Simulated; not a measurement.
**Twisted graphene double bilayer, 46.83° (152 atoms): cheaper and dearer calculations compared**

One fixed geometry of twisted graphene double bilayer, 46.83° (152 atoms) is solved on a ladder of settings.

Calculated with an electronic-structure code; Kohn-Sham DFT, PBE+D3(BJ), PAW (set soft_2), plane waves.

Report form: the programs' logs are mostly left out.

## 1. The structure

The cell holds 152 atoms: 152 C. Cell: a = 10.723 Å, b = 10.723 Å, c = 24.180 Å, α = 90.0°, β = 90.0°, γ = 120.0°. It derives from C (graphene). Graphene (a = 2.46 Å) under graphene (a = 2.46 Å), double bilayer, commensurate cell of 19 unit cells a layer, twist 46.83 deg; facing planes 3.33, 3.52, 3.33 Å apart as built; 14 Å of vacuum; minimised with a classical potential. Regions: layer 1, 38 atoms (38 C); layer 2, 38 atoms (38 C); layer 3, 38 atoms (38 C); layer 4, 38 atoms (38 C). Vacuum lies along c.

## 2. Plane-wave single point

The first run fixes the reference, at a cutoff of 420 eV.

The input, input.yaml:

```yaml
crystal:
  lattice:
    - [10.7229, 0.0, 0.0]
    - [-5.36145, 9.2863, 0.0]
    - [0.0, 0.0, 24.18]
  atoms:
    - { symbol: C, position: [0.17544, 0.77193, 0.29088] }
    - { symbol: C, position: [0.19298, 0.64912, 0.29085] }
    - { symbol: C, position: [0.2807, 0.03509, 0.29088] }
    - { symbol: C, position: [0.29825, 0.91228, 0.29084] }
    - { symbol: C, position: [0.12281, 0.14035, 0.29088] }
    - { symbol: C, position: [0.14035, 0.01754, 0.29084] }
    - { symbol: C, position: [0.22807, 0.40351, 0.29088] }
    - { symbol: C, position: [0.24561, 0.2807, 0.29084] }
    - { symbol: C, position: [0.33333, 0.66667, 0.29088] }
    - { symbol: C, position: [0.35088, 0.54386, 0.29085] }
    - { symbol: C, position: [0.4386, 0.92982, 0.29088] }
    - { symbol: C, position: [0.45614, 0.80702, 0.29085] }
    - { symbol: C, position: [0.38596, 0.29825, 0.29087] }
    - { symbol: C, position: [0.40351, 0.17544, 0.29083] }
    - { symbol: C, position: [0.49123, 0.5614, 0.29088] }
    - { symbol: C, position: [0.50877, 0.4386, 0.29083] }
    - { symbol: C, position: [0.59649, 0.82456, 0.29088] }
    - { symbol: C, position: [0.61404, 0.70175, 0.29084] }
    - { symbol: C, position: [0.70175, 0.08772, 0.29087] }
    - { symbol: C, position: [0.7193, 0.96491, 0.29084] }
    - { symbol: C, position: [0.54386, 0.19298, 0.29086] }
    - { symbol: C, position: [0.5614, 0.07018, 0.29083] }
    - { symbol: C, position: [0.64912, 0.45614, 0.29086] }
    - { symbol: C, position: [0.66667, 0.33333, 0.29082] }
    - { symbol: C, position: [0.75439, 0.7193, 0.29088] }
    - { symbol: C, position: [0.77193, 0.59649, 0.29083] }
    - { symbol: C, position: [0.85965, 0.98246, 0.29088] }
    - { symbol: C, position: [0.87719, 0.85965, 0.29084] }
    - { symbol: C, position: [0.80702, 0.35088, 0.29086] }
    - { symbol: C, position: [0.82456, 0.22807, 0.29083] }
    - { symbol: C, position: [0.91228, 0.61404, 0.29087] }
    - { symbol: C, position: [0.92982, 0.49123, 0.29083] }
    [... 114 atom lines left out ...]
    - { symbol: C, position: [0.92983, 0.43859, 0.70917] }
    - { symbol: C, position: [0.94737, 0.57894, 0.70913] }
    - { symbol: C, position: [0.77193, 0.17544, 0.70917] }
    - { symbol: C, position: [0.78947, 0.31579, 0.70914] }
    - { symbol: C, position: [0.82456, 0.59649, 0.70917] }
    - { symbol: C, position: [0.84211, 0.73684, 0.70912] }
kpoints:
  mp_grid: { grid: [2, 2, 1] }
hamiltonian:
  xc: pbe
  dispersion: d3bj
scf:
  occupations: { method: gaussian, width: 0.025 }
output:
  forces: true
  populations: true
  dos:
    method: { smearing: { sigma: 0.15 } }
    de: 0.1
    projected:
      site_lists:
        C: [C]
        layer_1: [0, 1, 2, 3, 4, 5, 6, 7, 8, 9, 10, 11, 12, 13, 14, 15, 16, 17, 18, 19, 20, 21, 22, 23, 24, 25, 26, 27, 28, 29, 30, 31, 32, 33, 34, 35, 36, 37]
        layer_2: [38, 39, 40, 41, 42, 43, 44, 45, 46, 47, 48, 49, 50, 51, 52, 53, 54, 55, 56, 57, 58, 59, 60, 61, 62, 63, 64, 65, 66, 67, 68, 69, 70, 71, 72, 73, 74, 75]
        layer_3: [76, 77, 78, 79, 80, 81, 82, 83, 84, 85, 86, 87, 88, 89, 90, 91, 92, 93, 94, 95, 96, 97, 98, 99, 100, 101, 102, 103, 104, 105, 106, 107, 108, 109, 110, 111, 112, 113]
        layer_4: [114, 115, 116, 117, 118, 119, 120, 121, 122, 123, 124, 125, 126, 127, 128, 129, 130, 131, 132, 133, 134, 135, 136, 137, 138, 139, 140, 141, 142, 143, 144, 145, 146, 147, 148, 149, 150, 151]
  eigenvalues: true
  write_density: true
  write_potential: true
  volumetric_format: npy
```

Started as:

```sh
$ dft run input.yaml --threads 8 --pin off --max-ram 15872MiB --backend cpu --events-out ev --progress --plain --runs-dir out
```

The job ended after 48 s (8 threads of Intel Xeon Platinum 8488C (Sapphire Rapids), shared host; peak memory 10 GiB).

The program notes that positions were snapped to a detected symmetry and the exchange-correlation potential is rough where the density is thin.

The run gave:

* free energy: -38162.6483 eV
* free energy per atom: -251.0701 eV/atom
* SCF cycles: 9
* r.m.s. force component: 0.01343 eV/Å
* longest force: 0.04452 eV/Å
* Fermi energy: 2.011 eV
* potential in mid-vacuum, over the Fermi level: 4.266 eV
* potential 4.5 Å over the upper face: 4.267 eV
* potential 4.5 Å under the lower face: 4.266 eV
* spilling of the projection: 0.009194

The r.m.s. force component of 0.013 eV/Å sets the scale for the differences below.

## 3. Spin polarised

Spin is switched on, but no starting moments are typed.

input.yaml, as its differences from that of step 2:

```diff
@@ -14,2 +14,3 @@
   occupations: { method: gaussian, width: 0.025 }
+  lower_state_search: "off"
 output:
@@ -28,4 +29,3 @@
   eigenvalues: true
-  write_density: true
-  write_potential: true
-  volumetric_format: npy
+magnetization:
+  spin_polarized: true
```

Wall time 55 s (8 threads); peak memory 11 GiB; 6.7 min of CPU time.

The program notes that spin was on with no starting moments and it cut back its work space to fit the memory limit.

Keys that differ from the reference: magnetization.spin_polarized = true and scf.lower_state_search = "off".

Forces differ from the reference by 0.005 meV/Å r.m.s. The run ended on the unpolarised solution; from a start without moments that doesn't show that none is preferred.

Numbers from this run:

```yaml
free_energy: -38162.6483 eV
free_energy_per_atom: -251.0701 eV/atom
scf_cycles: 12
r_m_s_force_component: 0.01343 eV/Å
longest_force: 0.04452 eV/Å
fermi_energy: 2.011 eV
spilling_of_the_projection: 0.009194
```

The mean of these charges, 0.037 e, is only the charge that the projection spills.

Löwdin charges by element (they lack the spilled electrons, 0.037 e an atom on average):

| element | coordination | atoms | mean charge (e) | spread | least | most |
| --- | --- | --- | --- | --- | --- | --- |
| C | all | 152 | 0.0368 | 0.0028 | 0.0318 | 0.0407 |

By region:

| region | atoms | mean length of the force (eV/Å) |
| --- | --- | --- |
| layer 1 | 38 | 0.02 |
| layer 2 | 38 | 0.023 |
| layer 3 | 38 | 0.023 |
| layer 4 | 38 | 0.02 |

States in the cell by windows of 1 eV, zero at the Fermi level; the larger projections on atomic orbitals stand beside the total:

| from (eV) | to (eV) | total up | total down | C p | layer 1 | layer 4 | layer 2 | layer 3 |
| --- | --- | --- | --- | --- | --- | --- | --- | --- |
| -14 | -13 | 11.9 | 11.9 | 14.1 | 5.9 | 5.9 | 5.9 | 5.9 |
| -13 | -12 | 9.8 | 9.8 | 13.1 | 4.9 | 4.9 | 4.8 | 4.8 |
| -12 | -11 | 18.0 | 18.0 | 24.5 | 8.9 | 8.9 | 8.9 | 8.9 |
| -11 | -10 | 8.4 | 8.4 | 12.7 | 4.1 | 4.1 | 4.2 | 4.2 |
| -10 | -9 | 10.1 | 10.1 | 16.6 | 5.0 | 5.0 | 5.1 | 5.1 |
| -9 | -8 | 24.7 | 24.7 | 41.2 | 12.1 | 12.1 | 12.4 | 12.4 |
| -8 | -7 | 17.3 | 17.3 | 32.6 | 8.6 | 8.6 | 8.5 | 8.5 |
| -7 | -6 | 40.3 | 40.3 | 75.7 | 20.4 | 20.4 | 19.6 | 19.6 |
| -6 | -5 | 25.0 | 25.0 | 48.9 | 11.9 | 11.9 | 13.0 | 13.0 |
| -5 | -4 | 22.0 | 22.0 | 43.1 | 11.2 | 11.2 | 10.7 | 10.7 |
| -4 | -3 | 20.2 | 20.2 | 40.2 | 10.6 | 10.6 | 9.6 | 9.6 |
| -3 | -2 | 16.6 | 16.6 | 33.1 | 8.1 | 8.1 | 8.4 | 8.4 |
| -2 | -1 | 7.8 | 7.8 | 15.6 | 3.6 | 3.6 | 4.2 | 4.2 |
| -1 | 0 | 2.7 | 2.7 | 5.4 | 1.4 | 1.4 | 1.3 | 1.3 |
| 0 | 1 | 3.1 | 3.1 | 6.2 | 1.4 | 1.4 | 1.7 | 1.7 |
| 1 | 2 | 12.4 | 12.4 | 24.0 | 6.1 | 6.1 | 5.9 | 5.9 |
| 2 | 3 | 10.6 | 10.6 | 20.5 | 5.1 | 5.1 | 5.1 | 5.1 |
| 3 | 4 | 15.0 | 15.0 | 24.7 | 6.2 | 6.2 | 6.2 | 6.2 |
| 4 | 5 | 9.0 | 9.0 | 7.9 | 1.8 | 1.8 | 2.1 | 2.1 |

Between -20 and -14 eV lie 138 more states.

The levels nearest the highest filled one (over half full), pooled over k-points and spins:

| level less the highest filled one (eV) | occupation |
| --- | --- |
| -0.0963 | 1 |
| -0.0963 | 1 |
| -8.0e-4 | 1 |
| -8.0e-4 | 1 |
| 0 | 1 |
| 0 | 1 |
| 1.57 | 0 |
| 1.57 | 0 |
| 1.57 | 0 |
| 1.57 | 0 |
| 1.73 | 0 |
| 1.73 | 0 |

## 4. JTH PAW set (780 eV)

Another set of potentials is tried, to see how much of the result hangs on them. Both sets freeze the same number of core electrons. Besides, the cutoff goes from 420 to 780 eV.

This step: Kohn-Sham DFT, PBE+D3(BJ), PAW (jth set), plane waves.

input.yaml, as its differences from that of step 3:

```diff
@@ -12,5 +12,5 @@
   dispersion: d3bj
+  pseudopotentials: { kind: paw, source: jth }
 scf:
   occupations: { method: gaussian, width: 0.025 }
-  lower_state_search: "off"
 output:
@@ -19,3 +19,3 @@
   dos:
-    method: { smearing: { sigma: 0.15 } }
+    method: { smearing: { sigma: 0.1 } }
     de: 0.1
@@ -29,3 +29 @@
   eigenvalues: true
-magnetization:
-  spin_polarized: true
```

Run time: 1.9 min. Hardware: 8 threads; peak memory 12 GiB; 13 min of CPU time.

The program notes that it cut back its work space to fit the memory limit. Further notices: radial quadrature taken.

Keys that differ from the reference: hamiltonian.pseudopotentials.kind = "paw" and hamiltonian.pseudopotentials.source = "jth".

Forces differ from the reference by 0.057 meV/Å r.m.s. It took 1.9 min and 10 cycles; the reference's time can't be set against it, since the two runs asked for unlike analyses.

## 5. Functional BLYP+D3(BJ)

BLYP pairs Becke exchange with LYP correlation, a common choice for molecules and liquids; it tends to underbind solids. Besides, the parameters of the dispersion term change with the functional.

This step: Kohn-Sham DFT, BLYP+D3(BJ), PAW (set soft_2), plane waves.

input.yaml, as its differences from that of step 4:

```diff
@@ -10,5 +10,4 @@
 hamiltonian:
-  xc: pbe
+  xc: blyp
   dispersion: d3bj
-  pseudopotentials: { kind: paw, source: jth }
 scf:
@@ -19,3 +18,3 @@
   dos:
-    method: { smearing: { sigma: 0.1 } }
+    method: { smearing: { sigma: 0.08 } }
     de: 0.1
```

Elapsed: 42 s, on 8 threads; peak memory 10 GiB.

Forces differ from the reference by 9.4 meV/Å r.m.s.

## 6. Cutoff 200 eV

The basis is cut, and this run measures the price in accuracy. It goes from 420 to 200 eV.

This step: Kohn-Sham DFT, PBE+D3(BJ), PAW (set soft_2), plane waves.

input.yaml, as its differences from that of step 5:

```diff
@@ -10,3 +10,3 @@
 hamiltonian:
-  xc: blyp
+  xc: pbe
   dispersion: d3bj
@@ -28 +28,3 @@
   eigenvalues: true
+basis:
+  ecutwfc: "200 eV"
```

Wall time 16 s (8 threads); peak memory 3.9 GiB; 1.9 min of CPU time.

The program notes that the cutoff lies under the one recommended for these potentials.

Forces differ from the reference by 19 meV/Å r.m.s.; the energy by +1766 meV/atom. The setting is coarser than the default on purpose.

## 7. Another try, on a changed input

A doubtful change is made on purpose, to see how the program answers.

The input, input.yaml:

```yaml
crystal:
  lattice:
    - [10.7229, 0.0, 0.0]
    - [-5.36145, 9.2863, 0.0]
    - [0.0, 0.0, 24.18]
  atoms:
    - { symbol: C, position: [0.17544, 0.77193, 0.29088], spin: 2.0 }
    - { symbol: C, position: [0.19298, 0.64912, 0.29085] }
    - { symbol: C, position: [0.2807, 0.03509, 0.29088] }
    - { symbol: C, position: [0.29825, 0.91228, 0.29084] }
    - { symbol: C, position: [0.12281, 0.14035, 0.29088] }
    - { symbol: C, position: [0.14035, 0.01754, 0.29084] }
    - { symbol: C, position: [0.22807, 0.40351, 0.29088] }
    - { symbol: C, position: [0.24561, 0.2807, 0.29084] }
    - { symbol: C, position: [0.33333, 0.66667, 0.29088] }
    - { symbol: C, position: [0.35088, 0.54386, 0.29085] }
    - { symbol: C, position: [0.4386, 0.92982, 0.29088] }
    - { symbol: C, position: [0.45614, 0.80702, 0.29085] }
    - { symbol: C, position: [0.38596, 0.29825, 0.29087] }
    - { symbol: C, position: [0.40351, 0.17544, 0.29083] }
    - { symbol: C, position: [0.49123, 0.5614, 0.29088] }
    - { symbol: C, position: [0.50877, 0.4386, 0.29083] }
    - { symbol: C, position: [0.59649, 0.82456, 0.29088] }
    - { symbol: C, position: [0.61404, 0.70175, 0.29084] }
    - { symbol: C, position: [0.70175, 0.08772, 0.29087] }
    - { symbol: C, position: [0.7193, 0.96491, 0.29084] }
    - { symbol: C, position: [0.54386, 0.19298, 0.29086] }
    - { symbol: C, position: [0.5614, 0.07018, 0.29083] }
    - { symbol: C, position: [0.64912, 0.45614, 0.29086] }
    - { symbol: C, position: [0.66667, 0.33333, 0.29082] }
    - { symbol: C, position: [0.75439, 0.7193, 0.29088] }
    - { symbol: C, position: [0.77193, 0.59649, 0.29083] }
    - { symbol: C, position: [0.85965, 0.98246, 0.29088] }
    - { symbol: C, position: [0.87719, 0.85965, 0.29084] }
    - { symbol: C, position: [0.80702, 0.35088, 0.29086] }
    - { symbol: C, position: [0.82456, 0.22807, 0.29083] }
    - { symbol: C, position: [0.91228, 0.61404, 0.29087] }
    - { symbol: C, position: [0.92982, 0.49123, 0.29083] }
    [... 114 atom lines left out ...]
    - { symbol: C, position: [0.92983, 0.43859, 0.70917] }
    - { symbol: C, position: [0.94737, 0.57894, 0.70913] }
    - { symbol: C, position: [0.77193, 0.17544, 0.70917] }
    - { symbol: C, position: [0.78947, 0.31579, 0.70914] }
    - { symbol: C, position: [0.82456, 0.59649, 0.70917] }
    - { symbol: C, position: [0.84211, 0.73684, 0.70912] }
kpoints:
  mp_grid: { grid: [2, 2, 1] }
hamiltonian:
  xc: pbe
  dispersion: d3bj
scf:
  occupations: { method: gaussian, width: 0.025 }
  max_iter: 80
output:
  forces: true
```

Wall time 0.03 s (8 threads); peak memory 0.04 GiB.

The run ended with an error.

The program's message: “Error: inconsistent input (magnetization.spin_polarized): false but per-atom `spin:`, `per_species`, `initial_magnetization`, `magnetic_field`, or `spin_locking` is set”

The fault in the input: a moment without spin polarisation (crystal.atoms[0].spin = 2.0 and starting moments = "other"). The fix is to switch spin polarisation on, or take the moment out.

## 8. Changed: accuracy = "medium"

Changed here: accuracy = "medium".

The input, input.yaml:

```yaml
crystal:
  lattice:
    - [10.7229, 0.0, 0.0]
    - [-5.36145, 9.2863, 0.0]
    - [0.0, 0.0, 24.18]
  atoms:
    [... the 152 atom lines of step 2 ...]
kpoints:
  mp_grid: { grid: [2, 2, 1] }
hamiltonian:
  xc: pbe
  dispersion: d3bj
scf:
  occupations: { method: gaussian, width: 0.025 }
output:
  forces: true
  populations: intrinsic
  dos:
    method: { smearing: { sigma: 0.1 } }
    de: 0.1
    projected:
      site_lists:
        C: [C]
        layer_1: [0, 1, 2, 3, 4, 5, 6, 7, 8, 9, 10, 11, 12, 13, 14, 15, 16, 17, 18, 19, 20, 21, 22, 23, 24, 25, 26, 27, 28, 29, 30, 31, 32, 33, 34, 35, 36, 37]
        layer_2: [38, 39, 40, 41, 42, 43, 44, 45, 46, 47, 48, 49, 50, 51, 52, 53, 54, 55, 56, 57, 58, 59, 60, 61, 62, 63, 64, 65, 66, 67, 68, 69, 70, 71, 72, 73, 74, 75]
        layer_3: [76, 77, 78, 79, 80, 81, 82, 83, 84, 85, 86, 87, 88, 89, 90, 91, 92, 93, 94, 95, 96, 97, 98, 99, 100, 101, 102, 103, 104, 105, 106, 107, 108, 109, 110, 111, 112, 113]
        layer_4: [114, 115, 116, 117, 118, 119, 120, 121, 122, 123, 124, 125, 126, 127, 128, 129, 130, 131, 132, 133, 134, 135, 136, 137, 138, 139, 140, 141, 142, 143, 144, 145, 146, 147, 148, 149, 150, 151]
  eigenvalues: true
accuracy: medium
```

Elapsed: 48 s, on 8 threads; peak memory 10 GiB; 5.8 min of CPU time.

Forces differ from the reference by 0 meV/Å r.m.s. The change had no effect here: energy, forces and cycles are those of the reference.

## 9. What each setting buys

Differences are against the plane-wave reference (Kohn-Sham DFT, PBE+D3(BJ), PAW (set soft_2), plane waves), whose r.m.s. force component is 0.0134 eV/Å. Energies are set beside the reference only for runs with its functional, potentials and electron count. Times are for 8 threads of Intel Xeon Platinum 8488C (Sapphire Rapids), shared host. The reference's time includes grids, which some other runs skip.

| run | Δ force, r.m.s. (meV/Å) | Δ energy (meV/atom) | cycles | time | host memory (GiB) |
| --- | --- | --- | --- | --- | --- |
| reference | - | - | 9 | 48 s | 10 |
| spin polarised § | 0.005 | 0 | 12 | 55 s | 11 |
| JTH PAW set (780 eV) | 0.057 | - | 10 | 1.9 min | 12 |
| functional BLYP+D3(BJ) | 9.40 | - | 9 | 42 s | 10 |
| cutoff 200 eV | 19.3 | 1766 | 10 | 16 s | 3.9 |
| accuracy = "medium" | 0 | 0 | 9 | 48 s | 10 |

§ No starting moments were typed, so this run doesn't test for magnetism.

[end of part 1 of 2]

[Logs are printed without paths, hosts, clocks, repeated set-up lines and the standing remarks that a program may print on its own settings, such as how far it seeks lower states.]

[Hosts, paths, dates, database ids (printed as entryN), source tags and the programs' standing remarks are cut or masked in the printed files.]
